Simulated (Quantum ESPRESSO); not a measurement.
# CO2 (invented, CdI2 type): band edges, effective masses and transport, part 2 of 6

Wanted: the gap, valleys, effective masses and constant-relaxation-time transport of CO2 (invented, CdI2 type).

Quantum ESPRESSO 7.5; DFT PBEsol, scalar-relativistic, plane waves, GBRV ultrasoft pseudopotentials.

So far, gap on the ground-state mesh (eV): step 2 (a first look on a coarse mesh) 4.61.

## 3. Relaxing the structure

Gaps and masses hang on the geometry, which is therefore relaxed at this level first.

The input, relax.in:

```
&CONTROL
  calculation   = 'vc-relax'
  prefix        = 'x'
  outdir        = './tmp'
  pseudo_dir    = './pseudo'
  tprnfor       = .true.
  tstress       = .true.
  forc_conv_thr = 2.0d-05
  etot_conv_thr = 1.0d-07
  nstep         = 40
/
&SYSTEM
  ibrav       = 0
  nat         = 3
  ntyp        = 2
  ecutwfc     = 45.0
  ecutrho     = 270.0
  occupations = 'fixed'
  nbnd        = 10
/
&ELECTRONS
  conv_thr         = 1.0d-11
  mixing_beta      = 0.7
  electron_maxstep = 100
/
&IONS
/
&CELL
  press_conv_thr = 0.1
/
ATOMIC_SPECIES
 C      12.0110  C.upf
 O      15.9990  O.upf
CELL_PARAMETERS angstrom
     2.262739861    0.000000000    0.000000000
    -1.131369930    1.959590201    0.000000000
     0.000000000    0.000000000    4.747520000
ATOMIC_POSITIONS crystal
 C      0.000000000   0.000000000   0.000000000
 O      0.333333333   0.666666667   0.194577000
 O      0.666666667   0.333333333   0.805423000
K_POINTS automatic
 12 12 4 0 0 0
```

Started as:

```
OMP_NUM_THREADS=1 mpirun -n 4 pw.x -nk 4 -in relax.in > relax.out
```

The log of the run:

```text
[banner, memory and clock lines left out]
Program PWSCF v.7.5

     Message from routine setup:
     using ibrav=0 with symmetry is DISCOURAGED, use correct ibrav instead

     G-vector sticks info

     bravais-lattice index     =            0
     lattice parameter (alat)  =       4.2760  a.u.
     unit-cell volume          =     142.0572 (a.u.)^3
     number of atoms/cell      =            3
     number of atomic types    =            2
     number of electrons       =        16.00
     number of Kohn-Sham states=           10
     kinetic-energy cutoff     =      45.0000  Ry
     charge density cutoff     =     270.0000  Ry
     scf convergence threshold =      1.0E-11
     mixing beta               =       0.7000
     number of iterations used =            8  plain     mixing
     energy convergence thresh.=      1.0E-07
     force convergence thresh. =      2.0E-05
     press convergence thresh. =      1.0E-01
     Exchange-correlation= SLA  PW   PSX  PSC
                           (   1   4  10   8   0   0   0)
     nstep                     =           40

     celldm(1)=   4.275959  celldm(2)=   0.000000  celldm(3)=   0.000000
     celldm(4)=   0.000000  celldm(5)=   0.000000  celldm(6)=   0.000000

     crystal axes: (cart. coord. in units of alat)
               a(1) = (   1.000000   0.000000   0.000000 )
               a(2) = (  -0.500000   0.866025   0.000000 )
               a(3) = (   0.000000   0.000000   2.098129 )

     reciprocal axes: (cart. coord. in units 2 pi/alat)
               b(1) = (  1.000000  0.577350 -0.000000 )
               b(2) = (  0.000000  1.154701  0.000000 )
               b(3) = (  0.000000 -0.000000  0.476615 )

     PseudoPot. # 1 for C  read from file:
     ./pseudo/C.upf
     Pseudo is Ultrasoft + core correction, Zval =  4.0
     Using radial grid of  721 points,  4 beta functions with:
                l(1) =   0
                l(2) =   0
                l(3) =   1
                l(4) =   1
     Q(r) pseudized with  8 coefficients,  rinner =    1.100   1.100   1.100

     PseudoPot. # 2 for O  read from file:
     ./pseudo/O.upf
     Pseudo is Ultrasoft + core correction, Zval =  6.0
     Using radial grid of  737 points,  5 beta functions with:
                l(1) =   0
                l(2) =   0
                l(3) =   1
                l(4) =   1
                l(5) =   2
     Q(r) pseudized with  8 coefficients,  rinner =    0.900   0.900   0.900
                                                       0.900   0.900

     atomic species   valence    mass     pseudopotential
     C                 4.00    12.01100     C ( 1.00)
     O                 6.00    15.99900     O ( 1.00)

     12 Sym. Ops., with inversion, found

   Cartesian axes

     site n.     atom                  positions (alat units)
         1        C      tau(   1) = (   0.0000000   0.0000000   0.0000000  )
         2        O      tau(   2) = (  -0.0000000   0.5773503   0.4082476  )
         3        O      tau(   3) = (   0.5000000   0.2886751   1.6898813  )

     number of k points=    69
                       cart. coord. in units 2pi/alat
        k(    1) = (   0.0000000   0.0000000   0.0000000), wk =   0.0034722
        k(    2) = (   0.0000000   0.0000000   0.1191538), wk =   0.0069444
        k(    3) = (   0.0000000   0.0000000  -0.2383076), wk =   0.0034722
        k(    4) = (   0.0000000   0.0962250   0.0000000), wk =   0.0208333
        k(    5) = (   0.0000000   0.0962250   0.1191538), wk =   0.0208333
        k(    6) = (   0.0000000   0.0962250  -0.2383076), wk =   0.0208333
        k(    7) = (   0.0000000   0.1924501   0.0000000), wk =   0.0208333
        k(    8) = (   0.0000000   0.1924501   0.1191538), wk =   0.0208333
        k(    9) = (   0.0000000   0.1924501  -0.2383076), wk =   0.0208333
        k(   10) = (   0.0000000   0.2886751   0.0000000), wk =   0.0208333
        k(   11) = (   0.0000000   0.2886751   0.1191538), wk =   0.0208333
        k(   12) = (   0.0000000   0.2886751  -0.2383076), wk =   0.0208333
        k(   13) = (   0.0000000   0.3849002   0.0000000), wk =   0.0208333
        k(   14) = (   0.0000000   0.3849002   0.1191538), wk =   0.0208333
        k(   15) = (   0.0000000   0.3849002  -0.2383076), wk =   0.0208333
        k(   16) = (   0.0000000   0.4811252   0.0000000), wk =   0.0208333
[...]
Dense  grid:    10691 G-vectors     FFT dimensions: (  24,  24,  48)

     Smooth grid:     5733 G-vectors     FFT dimensions: (  20,  20,  40)

     Check: negative core charge=   -0.000004

     Initial potential from superposition of free atoms

     starting charge      16.0000, renormalised to      16.0000
     Starting wfcs are   12 randomized atomic wfcs

     per-process dynamical memory:    16.7 Mb

     Self-consistent Calculation

     iteration #  1     ecut=    45.00 Ry     beta= 0.70
     Davidson diagonalization with overlap
     ethr =  1.00E-02,  avg # of iterations =  2.0

     total energy              =     -75.38731615 Ry
     estimated scf accuracy    <       0.34805390 Ry

     iteration #  2     ecut=    45.00 Ry     beta= 0.70
     Davidson diagonalization with overlap
     ethr =  2.18E-03,  avg # of iterations =  3.3

     total energy              =     -75.44350333 Ry
     estimated scf accuracy    <       0.70430628 Ry

     iteration #  3     ecut=    45.00 Ry     beta= 0.70
     Davidson diagonalization with overlap
     ethr =  2.18E-03,  avg # of iterations =  2.3

     total energy              =     -75.56093852 Ry
     estimated scf accuracy    <       0.00276801 Ry

     iteration #  4     ecut=    45.00 Ry     beta= 0.70
     Davidson diagonalization with overlap
     ethr =  1.73E-05,  avg # of iterations =  5.4

     total energy              =     -75.56397334 Ry
     estimated scf accuracy    <       0.00271594 Ry

     iteration #  5     ecut=    45.00 Ry     beta= 0.70
     Davidson diagonalization with overlap
     ethr =  1.70E-05,  avg # of iterations =  2.0

     total energy              =     -75.56425044 Ry
     estimated scf accuracy    <       0.00009895 Ry

     iteration #  6     ecut=    45.00 Ry     beta= 0.70
     Davidson diagonalization with overlap
     ethr =  6.18E-07,  avg # of iterations =  4.0

     total energy              =     -75.56429717 Ry
     estimated scf accuracy    <       0.00003373 Ry

     iteration #  7     ecut=    45.00 Ry     beta= 0.70
     Davidson diagonalization with overlap
     ethr =  2.11E-07,  avg # of iterations =  1.8

     total energy              =     -75.56430123 Ry
     estimated scf accuracy    <       0.00000093 Ry

[...]
atomic species   valence    mass     pseudopotential
     C                 4.00    12.01100     C ( 1.00)
     O                 6.00    15.99900     O ( 1.00)

     12 Sym. Ops., with inversion, found

   Cartesian axes

     site n.     atom                  positions (alat units)
         1        C      tau(   1) = (  -0.0000000   0.0000000  -0.0000000  )
         2        O      tau(   2) = (  -0.0000000   0.5991228   0.3869481  )
         3        O      tau(   3) = (   0.5188556   0.2995614   1.8685657  )

     number of k points=    69
                       cart. coord. in units 2pi/alat
[...]
k(   62) = (   0.0000000   0.4636408  -0.1108395), wk =   0.0208333
        k(   63) = (  -0.0803049   0.2318204  -0.1108395), wk =   0.0416667
        k(   64) = (  -0.0803049   0.3245485  -0.1108395), wk =   0.0416667
        k(   65) = (  -0.0803049   0.4172767  -0.1108395), wk =   0.0416667
        k(   66) = (  -0.0803049   0.5100049  -0.1108395), wk =   0.0416667
        k(   67) = (  -0.1606099   0.3709126  -0.1108395), wk =   0.0416667
        k(   68) = (  -0.1606099   0.4636408  -0.1108395), wk =   0.0416667
        k(   69) = (  -0.2409148   0.5100049  -0.1108395), wk =   0.0416667

     Dense  grid:    12357 G-vectors     FFT dimensions: (  24,  24,  54)

     Smooth grid:     6761 G-vectors     FFT dimensions: (  20,  20,  45)

     Check: negative core charge=   -0.000004

     Initial potential from superposition of free atoms

     starting charge      16.0000, renormalised to      16.0000
     Starting wfcs are   12 randomized atomic wfcs

     per-process dynamical memory:    22.3 Mb

     Self-consistent Calculation

[...]
total energy              =     -75.58322678 Ry
[...]
iteration #  7     ecut=    45.00 Ry     beta= 0.70
     Davidson diagonalization with overlap
     ethr =  2.01E-08,  avg # of iterations =  3.7

     total energy              =     -75.58323487 Ry
     estimated scf accuracy    <       0.00000046 Ry

     iteration #  8     ecut=    45.00 Ry     beta= 0.70
     Davidson diagonalization with overlap
     ethr =  2.85E-09,  avg # of iterations =  1.5

     total energy              =     -75.58323481 Ry
     estimated scf accuracy    <       0.00000019 Ry

     iteration #  9     ecut=    45.00 Ry     beta= 0.70
     Davidson diagonalization with overlap
     ethr =  1.19E-09,  avg # of iterations =  2.2

     total energy              =     -75.58323485 Ry
     estimated scf accuracy    <          6.5E-11 Ry

     iteration # 10     ecut=    45.00 Ry     beta= 0.70
     Davidson diagonalization with overlap
     ethr =  4.04E-13,  avg # of iterations =  5.9

     total energy              =     -75.58323485 Ry
     estimated scf accuracy    <          2.3E-10 Ry

     iteration # 11     ecut=    45.00 Ry     beta= 0.70
     Davidson diagonalization with overlap
     ethr =  4.04E-13,  avg # of iterations =  1.0

     total energy              =     -75.58323485 Ry
     estimated scf accuracy    <          1.8E-10 Ry

     iteration # 12     ecut=    45.00 Ry     beta= 0.70
     Davidson diagonalization with overlap
     ethr =  4.04E-13,  avg # of iterations =  2.9

     total energy              =     -75.58323485 Ry
     estimated scf accuracy    <          2.1E-12 Ry

     iteration # 13     ecut=    45.00 Ry     beta= 0.70
     Davidson diagonalization with overlap
     ethr =  1.00E-13,  avg # of iterations =  1.0

     total energy              =     -75.58323485 Ry
     estimated scf accuracy    <          6.5E-13 Ry

     iteration # 14     ecut=    45.00 Ry     beta= 0.70
     Davidson diagonalization with overlap
     ethr =  1.00E-13,  avg # of iterations =  1.0

     End of self-consistent calculation

[...]
k =-0.0000-0.0000-0.2217 (   848 PWs)   bands (ev):

[...]
k =-0.0000-0.5564 0.0000 (   844 PWs)   bands (ev):

[...]
k =-0.0000-0.5564 0.1108 (   828 PWs)   bands (ev):

[...]
k =-0.0000-0.5564-0.2217 (   852 PWs)   bands (ev):

[...]
k = 0.0803 0.5100 0.1108 (   835 PWs)   bands (ev):

[...]
k = 0.1606 0.2782 0.1108 (   839 PWs)   bands (ev):

[...]
k = 0.1606 0.3709 0.1108 (   837 PWs)   bands (ev):

[...]
k = 0.1606 0.4636 0.1108 (   837 PWs)   bands (ev):

[...]
k = 0.1606 0.5564 0.1108 (   834 PWs)   bands (ev):

[...]
k = 0.2409 0.4173 0.1108 (   839 PWs)   bands (ev):

[...]
k = 0.2409 0.5100 0.1108 (   831 PWs)   bands (ev):

[...]
k = 0.2409 0.5100-0.2217 (   834 PWs)   bands (ev):

[...]
k = 0.3212 0.5564-0.0000 (   825 PWs)   bands (ev):

[...]
k = 0.3212 0.5564 0.1108 (   846 PWs)   bands (ev):

[...]
k = 0.3212 0.5564-0.2217 (   840 PWs)   bands (ev):

[...]
k = 0.0000 0.0927-0.1108 (   843 PWs)   bands (ev):

[...]
k = 0.0000 0.1855-0.1108 (   837 PWs)   bands (ev):

[...]
k = 0.0000 0.2782-0.1108 (   835 PWs)   bands (ev):

[...]
k = 0.0000 0.3709-0.1108 (   839 PWs)   bands (ev):

[...]
k = 0.0000 0.4636-0.1108 (   840 PWs)   bands (ev):

   -15.9243 -12.8684  -6.4399  -3.7017  -0.7658   1.1862   4.0691   4.2810
     9.5731  13.0807

          k =-0.0803 0.2318-0.1108 (   837 PWs)   bands (ev):

   -18.7455 -13.5624  -2.2040  -1.2458  -0.1993   2.4808   3.8902   4.1391
    11.1109  12.5536

          k =-0.0803 0.3245-0.1108 (   837 PWs)   bands (ev):

   -17.7236 -13.0005  -4.2801  -2.0926  -0.4993   1.2558   3.8278   4.3224
    10.6058  13.2375

          k =-0.0803 0.4173-0.1108 (   838 PWs)   bands (ev):

   -16.4640 -12.7126  -5.9653  -3.1878  -0.9229   0.9782   3.7638   4.3634
    10.1573  13.5089

          k =-0.0803 0.5100-0.1108 (   835 PWs)   bands (ev):

   -15.2337 -13.0699  -6.6137  -4.1235  -1.3555   1.1966   3.8535   4.1883
     9.9038  13.4630

          k =-0.1606 0.3709-0.1108 (   837 PWs)   bands (ev):

   -16.7519 -12.6499  -5.1733  -3.5105  -0.8815   0.9242   2.9785   4.5415
    11.1675  13.4329

          k =-0.1606 0.4636-0.1108 (   837 PWs)   bands (ev):

   -15.4692 -12.7127  -6.4645  -3.8633  -1.7268   0.4938   3.2473   4.4558
    10.8930  14.0707

          k =-0.2409 0.5100-0.1108 (   831 PWs)   bands (ev):

   -14.3959 -12.9374  -7.1621  -3.5745  -2.3072  -0.8957   3.4680   4.3047
    11.4694  14.4715

     highest occupied, lowest unoccupied level (ev):     4.6545    9.4432

!    total energy              =     -75.58323485 Ry
     estimated scf accuracy    <          2.6E-16 Ry

     The total energy is the sum of the following terms:
     one-electron contribution =     -49.60985921 Ry
     hartree contribution      =      34.00330931 Ry
     xc contribution           =     -17.85511945 Ry
     ewald contribution        =     -42.12156550 Ry

     convergence has been achieved in  14 iterations

     Forces acting on atoms (cartesian axes, Ry/au):

     atom    1 type  1   force =     0.00000000    0.00000000    0.00000000
     atom    2 type  2   force =    -0.00000000   -0.00000000   -0.00011563
     atom    3 type  2   force =     0.00000000    0.00000000    0.00011563

     Total force =     0.000164     Total SCF correction =     0.000000

     Computing stress (Cartesian axis) and pressure

          total   stress  (Ry/bohr**3)                   (kbar)     P=       -0.58
  -0.00000573   0.00000000   0.00000000           -0.84        0.00        0.00
   0.00000000  -0.00000573   0.00000000            0.00       -0.84        0.00
  -0.00000000  -0.00000000  -0.00000033           -0.00       -0.00       -0.05

     XML data file, charge density, pseudopotentials, collected wavefunctions
```

It took 23 s on 4 MPI ranks of Arm Neoverse V2, shared host; peak memory 0.08 GiB; 93 s of CPU time.

Step by step:

```
step  energy less that of the first step (eV)  largest force (eV/Å)  volume (Å³)
   1                                   0.0000                1.8724        21.05
   2                                  -0.1805                0.8841        22.56
   3                                  -0.2403                0.0562        22.30
   4                                  -0.2425                0.0041        22.06
   5                                  -0.2433                0.0921        22.19
   6                                  -0.2439                0.1009        22.28
   7                                  -0.2448                0.1045        22.40
   8                                  -0.2460                0.0990        22.56
   9                                  -0.2476                0.0837        22.78
  10                                  -0.2496                0.0549        23.10
  11                                  -0.2516                0.0080        23.56
  12                                  -0.2528                0.0566        24.25
  13                                  -0.2528                0.0047        24.30
  14                                  -0.2528                0.0023        24.35
  15                                  -0.2529                0.0004        24.37
  16                                  -0.2529                0.0000        24.37
  17                                  -0.2576                0.0030        24.37
```

```
conventional cell, symmetrised  before  after   change
                         a (Å)   2.263  2.348   +3.8 %
                         b (Å)   2.263  2.348   +3.8 %
                         c (Å)   4.748  5.104   +7.5 %
              volume (Å³/atom)    7.02   8.12  +15.8 %
```

The atoms that moved most (Å, as changes of fractional coordinates times the final cell):

```
atom     dx     dy      dz  length
  O2  0.000  0.000  -0.117   0.117
  O3  0.000  0.000   0.117   0.117
```

The relaxed structure:

```xyz
3
Lattice="2.3481 0.0000 0.0000 -1.1740 2.0335 0.0000 0.0000 0.0000 5.1036" Properties=species:S:1:pos:R:3 pbc="T T T"
C     0.0000    0.0000    0.0000
O     0.0000    1.3557    0.8756
O     1.1740    0.6778    4.2281
```

Numbers from this step:

```yaml
free_energy: -1028.3623 eV
energy_per_atom: -342.7874 eV
volume_per_atom: 8.123 Å³
pressure: -0.05767 GPa
gap_on_the_ground_state_mesh: 4.789 eV
```

The relaxation ends with a largest force of 0.0030 eV/Å.

[end of part 2 of 6]

[Launcher and loader lines and one remark on files are left out of these logs.]

[Logs are printed without paths, hosts, clocks, repeated set-up lines and the standing remarks that a program may print on its own settings, such as how far it seeks lower states.]

[Hosts, paths, dates, database ids (printed as entryN), source tags and the programs' standing remarks are cut or masked in the printed files.]
